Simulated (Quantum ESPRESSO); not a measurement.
# Ag3TeBr (invented, antiperovskite type): band edges, effective masses and transport, part 2 of 7

How do electrons and holes move in Ag3TeBr (invented, antiperovskite type)? Find the band edges, their curvature and the transport coefficients against doping.

Quantum ESPRESSO 7.5; DFT PBE, scalar-relativistic, plane waves, SSSP efficiency pseudopotentials.

So far. Step 2 (A first look on a coarse mesh): The cell starts stretched (-4.2 GPa), and the mesh shows no gap.

## (3) Relaxation

Gaps and masses hang on the geometry, which is therefore relaxed at this level first.

File relax.in:

```
&CONTROL
  calculation   = 'vc-relax'
  prefix        = 'x'
  outdir        = './tmp'
  pseudo_dir    = './pseudo'
  tprnfor       = .true.
  tstress       = .true.
  forc_conv_thr = 2.0d-05
  etot_conv_thr = 1.0d-07
  nstep         = 40
/
&SYSTEM
  ibrav       = 0
  nat         = 5
  ntyp        = 3
  ecutwfc     = 45.0
  ecutrho     = 360.0
  occupations = 'smearing'
  smearing    = 'mv'
  degauss     = 0.02
/
&ELECTRONS
  conv_thr         = 1.0d-11
  mixing_beta      = 0.7
  electron_maxstep = 100
/
&IONS
/
&CELL
  press_conv_thr = 0.1
/
ATOMIC_SPECIES
 Br     79.9040  Br.upf
 Te    127.6000  Te.upf
 Ag    107.8682  Ag.upf
CELL_PARAMETERS angstrom
     6.720000000    0.000000000    0.000000000
     0.000000000    6.720000000    0.000000000
     0.000000000    0.000000000    6.720000000
ATOMIC_POSITIONS crystal
 Br     0.000000000   0.000000000   0.000000000
 Te     0.500000000   0.500000000   0.500000000
 Ag     0.500000000   0.500000000   0.000000000
 Ag     0.500000000   0.000000000   0.500000000
 Ag     0.000000000   0.500000000   0.500000000
K_POINTS automatic
 6 6 6 0 0 0
```

The run is started by

```console
OMP_NUM_THREADS=1 mpirun -n 4 pw.x -nk 4 -in relax.in > relax.out
```

The program printed:

```text
[banner, memory and clock lines left out]
Program PWSCF v.7.5

     Message from routine setup:
     using ibrav=0 with symmetry is DISCOURAGED, use correct ibrav instead

     G-vector sticks info

     bravais-lattice index     =            0
     lattice parameter (alat)  =      12.6990  a.u.
     unit-cell volume          =    2047.8796 (a.u.)^3
     number of atoms/cell      =            5
     number of atomic types    =            3
     number of electrons       =        70.00
     number of Kohn-Sham states=           42
     kinetic-energy cutoff     =      45.0000  Ry
     charge density cutoff     =     360.0000  Ry
     scf convergence threshold =      1.0E-11
     mixing beta               =       0.7000
     number of iterations used =            8  plain     mixing
     energy convergence thresh.=      1.0E-07
     force convergence thresh. =      2.0E-05
     press convergence thresh. =      1.0E-01
     Exchange-correlation= PBE
                           (   1   4   3   4   0   0   0)
     nstep                     =           40

     celldm(1)=  12.698960  celldm(2)=   0.000000  celldm(3)=   0.000000
     celldm(4)=   0.000000  celldm(5)=   0.000000  celldm(6)=   0.000000

     crystal axes: (cart. coord. in units of alat)
               a(1) = (   1.000000   0.000000   0.000000 )
               a(2) = (   0.000000   1.000000   0.000000 )
               a(3) = (   0.000000   0.000000   1.000000 )

     reciprocal axes: (cart. coord. in units 2 pi/alat)
               b(1) = (  1.000000  0.000000  0.000000 )
               b(2) = (  0.000000  1.000000  0.000000 )
               b(3) = (  0.000000  0.000000  1.000000 )

     PseudoPot. # 1 for Br read from file:
     ./pseudo/Br.upf
     Pseudo is Ultrasoft + core correction, Zval =  7.0
     Using radial grid of  879 points,  6 beta functions with:
                l(1) =   0
                l(2) =   0
                l(3) =   1
                l(4) =   1
                l(5) =   2
                l(6) =   2
     Q(r) pseudized with  8 coefficients,  rinner =    1.100   1.100   1.100
                                                       1.100   1.100

     PseudoPot. # 2 for Te read from file:
     ./pseudo/Te.upf
     Pseudo is Ultrasoft + core correction, Zval =  6.0
     Using radial grid of  891 points,  5 beta functions with:
                l(1) =   0
                l(2) =   0
                l(3) =   1
                l(4) =   1
                l(5) =   2
     Q(r) pseudized with  6 coefficients,  rinner =    1.800   1.800   1.800
                                                       1.800   1.800

     PseudoPot. # 3 for Ag read from file:
     ./pseudo/Ag.upf
     Pseudo is Norm-conserving, Zval = 19.0
     Using radial grid of 1398 points,  6 beta functions with:
                l(1) =   0
                l(2) =   0
                l(3) =   1
                l(4) =   1
                l(5) =   2
[...]
atomic species   valence    mass     pseudopotential
     Br                7.00    79.90400     Br( 1.00)
     Te                6.00   127.60000     Te( 1.00)
     Ag               19.00   107.86820     Ag( 1.00)

     48 Sym. Ops., with inversion, found

   Cartesian axes

     site n.     atom                  positions (alat units)
         1        Br     tau(   1) = (   0.0000000   0.0000000   0.0000000  )
         2        Te     tau(   2) = (   0.5000000   0.5000000   0.5000000  )
         3        Ag     tau(   3) = (   0.5000000   0.5000000   0.0000000  )
         4        Ag     tau(   4) = (   0.5000000   0.0000000   0.5000000  )
         5        Ag     tau(   5) = (   0.0000000   0.5000000   0.5000000  )

     number of k points=    20  Marzari-Vanderbilt smearing, width (Ry)=  0.0200
                       cart. coord. in units 2pi/alat
        k(    1) = (   0.0000000   0.0000000   0.0000000), wk =   0.0092593
        k(    2) = (   0.0000000   0.0000000   0.1666667), wk =   0.0555556
        k(    3) = (   0.0000000   0.0000000   0.3333333), wk =   0.0555556
        k(    4) = (   0.0000000   0.0000000  -0.5000000), wk =   0.0277778
        k(    5) = (   0.0000000   0.1666667   0.1666667), wk =   0.1111111
        k(    6) = (   0.0000000   0.1666667   0.3333333), wk =   0.2222222
        k(    7) = (   0.0000000   0.1666667  -0.5000000), wk =   0.1111111
        k(    8) = (   0.0000000   0.3333333   0.3333333), wk =   0.1111111
        k(    9) = (   0.0000000   0.3333333  -0.5000000), wk =   0.1111111
        k(   10) = (   0.0000000  -0.5000000  -0.5000000), wk =   0.0277778
        k(   11) = (   0.1666667   0.1666667   0.1666667), wk =   0.0740741
        k(   12) = (   0.1666667   0.1666667   0.3333333), wk =   0.2222222
        k(   13) = (   0.1666667   0.1666667  -0.5000000), wk =   0.1111111
        k(   14) = (   0.1666667   0.3333333   0.3333333), wk =   0.2222222
        k(   15) = (   0.1666667   0.3333333  -0.5000000), wk =   0.2222222
        k(   16) = (   0.1666667  -0.5000000  -0.5000000), wk =   0.0555556
[...]
Dense  grid:   236601 G-vectors     FFT dimensions: (  80,  80,  80)

     Smooth grid:    83599 G-vectors     FFT dimensions: (  60,  60,  60)

     Initial potential from superposition of free atoms

     starting charge      69.9989, renormalised to      70.0000
     Starting wfcs are   38 randomized atomic wfcs +    4 random wfcs

     per-process dynamical memory:   179.3 Mb

     Self-consistent Calculation

     iteration #  1     ecut=    45.00 Ry     beta= 0.70
     Davidson diagonalization with overlap
     ethr =  1.00E-02,  avg # of iterations =  4.8
     Minimization algorithm failed to find Fermi energy: reverting to bisection
     Possible cause: smearing is larger than the electronic band-gap.

     Threshold (ethr) on eigenvalues was too large:
     Diagonalizing with lowered threshold

     Davidson diagonalization with overlap
     ethr =  9.24E-04,  avg # of iterations =  1.0
     Minimization algorithm failed to find Fermi energy: reverting to bisection
     Possible cause: smearing is larger than the electronic band-gap.

     total energy              =    -934.77722004 Ry
     estimated scf accuracy    <       0.64275062 Ry

     iteration #  2     ecut=    45.00 Ry     beta= 0.70
     Davidson diagonalization with overlap
     ethr =  9.18E-04,  avg # of iterations =  2.0

     total energy              =    -934.22432145 Ry
     estimated scf accuracy    <       3.57503653 Ry

     iteration #  3     ecut=    45.00 Ry     beta= 0.70
     Davidson diagonalization with overlap
[...]
4        Ag     tau(   4) = (   0.3995344   0.0000000   0.3995344  )
         5        Ag     tau(   5) = (   0.0000000   0.3995344   0.3995344  )

     number of k points=    20  Marzari-Vanderbilt smearing, width (Ry)=  0.0200
                       cart. coord. in units 2pi/alat
[...]
k(   13) = (   0.2085761   0.2085761  -0.6257283), wk =   0.1111111
        k(   14) = (   0.2085761   0.4171522   0.4171522), wk =   0.2222222
        k(   15) = (   0.2085761   0.4171522  -0.6257283), wk =   0.2222222
        k(   16) = (   0.2085761  -0.6257283  -0.6257283), wk =   0.0555556
        k(   17) = (   0.4171522   0.4171522   0.4171522), wk =   0.0740741
        k(   18) = (   0.4171522   0.4171522  -0.6257283), wk =   0.1111111
        k(   19) = (   0.4171522  -0.6257283  -0.6257283), wk =   0.0555556
        k(   20) = (  -0.6257283  -0.6257283  -0.6257283), wk =   0.0092593

     Dense  grid:   120473 G-vectors     FFT dimensions: (  64,  64,  64)

     Smooth grid:    42691 G-vectors     FFT dimensions: (  45,  45,  45)

     Initial potential from superposition of free atoms

     starting charge      69.9989, renormalised to      70.0000
     Starting wfcs are   38 randomized atomic wfcs +    4 random wfcs

     per-process dynamical memory:   114.0 Mb

     Self-consistent Calculation

[...]
c_bands:  1 eigenvalues not converged
[...]
total energy              =    -935.31030902 Ry
[...]
iteration #  6     ecut=    45.00 Ry     beta= 0.70
     Davidson diagonalization with overlap
     ethr =  1.15E-07,  avg # of iterations =  2.0

     WARNING: integrated charge=    70.00010441, expected=    70.00000000

     total energy              =    -935.31031937 Ry
     estimated scf accuracy    <       0.00000682 Ry

     iteration #  7     ecut=    45.00 Ry     beta= 0.70
     Davidson diagonalization with overlap
     ethr =  9.74E-09,  avg # of iterations =  2.6

     WARNING: integrated charge=    70.00010305, expected=    70.00000000

     total energy              =    -935.31032268 Ry
     estimated scf accuracy    <       0.00000176 Ry

     iteration #  8     ecut=    45.00 Ry     beta= 0.70
     Davidson diagonalization with overlap
     ethr =  2.51E-09,  avg # of iterations =  2.0

     WARNING: integrated charge=    70.00010223, expected=    70.00000000

     total energy              =    -935.31032318 Ry
     estimated scf accuracy    <       0.00000001 Ry

     iteration #  9     ecut=    45.00 Ry     beta= 0.70
     Davidson diagonalization with overlap
     ethr =  1.44E-11,  avg # of iterations =  4.2

     WARNING: integrated charge=    70.00010245, expected=    70.00000000

     total energy              =    -935.31032322 Ry
     estimated scf accuracy    <       0.00000002 Ry

     iteration # 10     ecut=    45.00 Ry     beta= 0.70
     Davidson diagonalization with overlap
     ethr =  1.44E-11,  avg # of iterations =  2.0

     WARNING: integrated charge=    70.00010251, expected=    70.00000000

     total energy              =    -935.31032321 Ry
     estimated scf accuracy    <          6.0E-11 Ry

     iteration # 11     ecut=    45.00 Ry     beta= 0.70
     Davidson diagonalization with overlap
     ethr =  1.00E-13,  avg # of iterations =  3.4

     WARNING: integrated charge=    70.00010251, expected=    70.00000000

     total energy              =    -935.31032321 Ry
     estimated scf accuracy    <          1.4E-11 Ry

     iteration # 12     ecut=    45.00 Ry     beta= 0.70
     Davidson diagonalization with overlap
     ethr =  1.00E-13,  avg # of iterations =  2.0

     WARNING: integrated charge=    70.00010251, expected=    70.00000000

     total energy              =    -935.31032322 Ry
     estimated scf accuracy    <          1.5E-12 Ry

     iteration # 13     ecut=    45.00 Ry     beta= 0.70
     Davidson diagonalization with overlap
     ethr =  1.00E-13,  avg # of iterations =  1.0

     End of self-consistent calculation

[...]
k = 0.0000 0.0000 0.4172 (  5306 PWs)   bands (ev):

[...]
k = 0.0000 0.0000-0.6257 (  5358 PWs)   bands (ev):

[...]
k = 0.0000 0.2086 0.2086 (  5307 PWs)   bands (ev):

[...]
k = 0.0000 0.2086 0.4172 (  5313 PWs)   bands (ev):

[...]
k = 0.0000 0.2086-0.6257 (  5324 PWs)   bands (ev):

[...]
k = 0.0000 0.4172 0.4172 (  5315 PWs)   bands (ev):

[...]
k = 0.0000 0.4172-0.6257 (  5340 PWs)   bands (ev):

[...]
k = 0.0000-0.6257-0.6257 (  5280 PWs)   bands (ev):

[...]
k = 0.2086 0.2086 0.2086 (  5305 PWs)   bands (ev):

[...]
k = 0.2086 0.2086 0.4172 (  5313 PWs)   bands (ev):

[...]
k = 0.2086 0.2086-0.6257 (  5308 PWs)   bands (ev):

[...]
11.9452  12.9994

          k = 0.2086 0.4172 0.4172 (  5339 PWs)   bands (ev):

[...]
10.6918  13.1935

          k = 0.2086 0.4172-0.6257 (  5318 PWs)   bands (ev):

[...]
12.1282  13.3025

          k = 0.2086-0.6257-0.6257 (  5352 PWs)   bands (ev):

[...]
12.2944  13.2465

          k = 0.4172 0.4172 0.4172 (  5346 PWs)   bands (ev):

[...]
10.3810  14.4272

          k = 0.4172 0.4172-0.6257 (  5314 PWs)   bands (ev):

[...]
12.1935  13.3432

          k = 0.4172-0.6257-0.6257 (  5348 PWs)   bands (ev):

[...]
0.7393   2.5507   2.5507   2.5828   2.5966   2.5966   2.6268   2.7748
     3.0150   3.0382   3.0382   3.0499   3.0510   4.2221   4.2221   4.7117
     4.8916   5.2695   5.2695   9.3945   9.9270   9.9270  10.2356  12.2482
    12.2482  13.2513

          k =-0.6257-0.6257-0.6257 (  5400 PWs)   bands (ev):

   -84.9932 -84.9932 -84.9932 -48.6029 -48.5977 -48.5977 -48.3886 -48.3886
   -48.3886 -48.3863 -48.3863 -48.3863  -6.8218  -5.0153   0.4493   0.4493
     0.4493   2.5596   2.5596   2.5596   2.6046   2.6046   2.6046   2.7887
     3.0484   3.0484   3.0756   3.0756   3.0756   4.5369   4.5369   4.5369
     4.9066   4.9066   4.9066   9.7586   9.7586   9.7586  12.2187  12.2187
    12.2187  13.2538

     the Fermi energy is     6.6716 ev

     WARNING: integrated charge=    70.00010251, expected=    70.00000000

!    total energy              =    -935.31032322 Ry
     estimated scf accuracy    <          4.3E-14 Ry
     smearing contrib. (-TS)   =       0.00000146 Ry
     internal energy E=F+TS    =    -935.31032467 Ry

     The total energy is F=E-TS. E is the sum of the following terms:
     one-electron contribution =    -632.56229954 Ry
     hartree contribution      =     328.95100461 Ry
     xc contribution           =    -121.85743128 Ry
     ewald contribution        =    -509.84159846 Ry

     convergence has been achieved in  13 iterations

     Forces acting on atoms (cartesian axes, Ry/au):

     atom    1 type  1   force =     0.00000000    0.00000000    0.00000000
     atom    2 type  2   force =     0.00000000    0.00000000    0.00000000
     atom    3 type  3   force =     0.00000000    0.00000000    0.00000000
     atom    4 type  3   force =     0.00000000    0.00000000    0.00000000
     atom    5 type  3   force =     0.00000000    0.00000000    0.00000000

     Total force =     0.000000     Total SCF correction =     0.000000

     Computing stress (Cartesian axis) and pressure

          total   stress  (Ry/bohr**3)                   (kbar)     P=       -5.88
  -0.00003999   0.00000000   0.00000000           -5.88        0.00        0.00
   0.00000000  -0.00003999   0.00000000            0.00       -5.88        0.00
   0.00000000   0.00000000  -0.00003999            0.00        0.00       -5.88

     XML data file, charge density, pseudopotentials, collected wavefunctions
```

It took 12 min on 4 MPI ranks of Intel Xeon Platinum 8488C (Sapphire Rapids), shared host; peak memory 0.41 GiB; 47 min of CPU time.

The steps of the relaxation:

```csv
step,energy less that of the first step (eV),largest force (eV/Å),volume (Å³)
1,0.0000,0.0000,303.46
2,-0.1668,0.0000,297.06
3,-0.4145,0.0000,287.63
4,-0.7823,0.0000,273.86
5,-1.3286,0.0000,254.03
6,-2.1292,0.0000,226.13
7,-3.2583,0.0000,188.23
8,-3.5809,0.0000,139.71
9,-3.7348,0.0000,162.41
10,-3.7693,0.0000,156.41
11,-3.7711,0.0000,154.65
12,-3.7711,0.0000,154.83
13,-3.7304,0.0000,154.83
```

```csv
cell as run,before,after,change
a (Å),6.720,5.370,-20.1 %
b (Å),6.720,5.370,-20.1 %
c (Å),6.720,5.370,-20.1 %
volume (Å³/atom),60.69,30.97,-49.0 %
```

The relaxed structure:

```cif
data_structure
_symmetry_space_group_name_H-M 'P 1'
_symmetry_Int_Tables_number 1
_cell_length_a 5.3697
_cell_length_b 5.3697
_cell_length_c 5.3697
_cell_angle_alpha 90.000
_cell_angle_beta 90.000
_cell_angle_gamma 90.000
_cell_volume 154.83
loop_
_atom_site_label
_atom_site_type_symbol
_atom_site_fract_x
_atom_site_fract_y
_atom_site_fract_z
_atom_site_occupancy
Br1 Br 0.00000 0.00000 0.00000 1
Te2 Te 0.50000 0.50000 0.50000 1
Ag3 Ag 0.50000 0.50000 0.00000 1
Ag4 Ag 0.50000 0.00000 0.50000 1
Ag5 Ag 0.00000 0.50000 0.50000 1
```

Numbers from this step:

```
free energy                  : -12725.5452 eV
energy per atom              : -2545.1090 eV
volume per atom              : 30.97 Å³
pressure                     : -0.588 GPa
gap on the ground-state mesh : 1.271 eV
```

The cell shrank by 49.0 % in volume.

[end of part 2 of 7]

[Launcher and loader lines and one remark on files are left out of these logs.]

[Logs are printed without paths, hosts, clocks, repeated set-up lines and the standing remarks that a program may print on its own settings, such as how far it seeks lower states.]

[Hosts, paths, dates, database ids (printed as entryN), source tags and the programs' standing remarks are cut or masked in the printed files.]
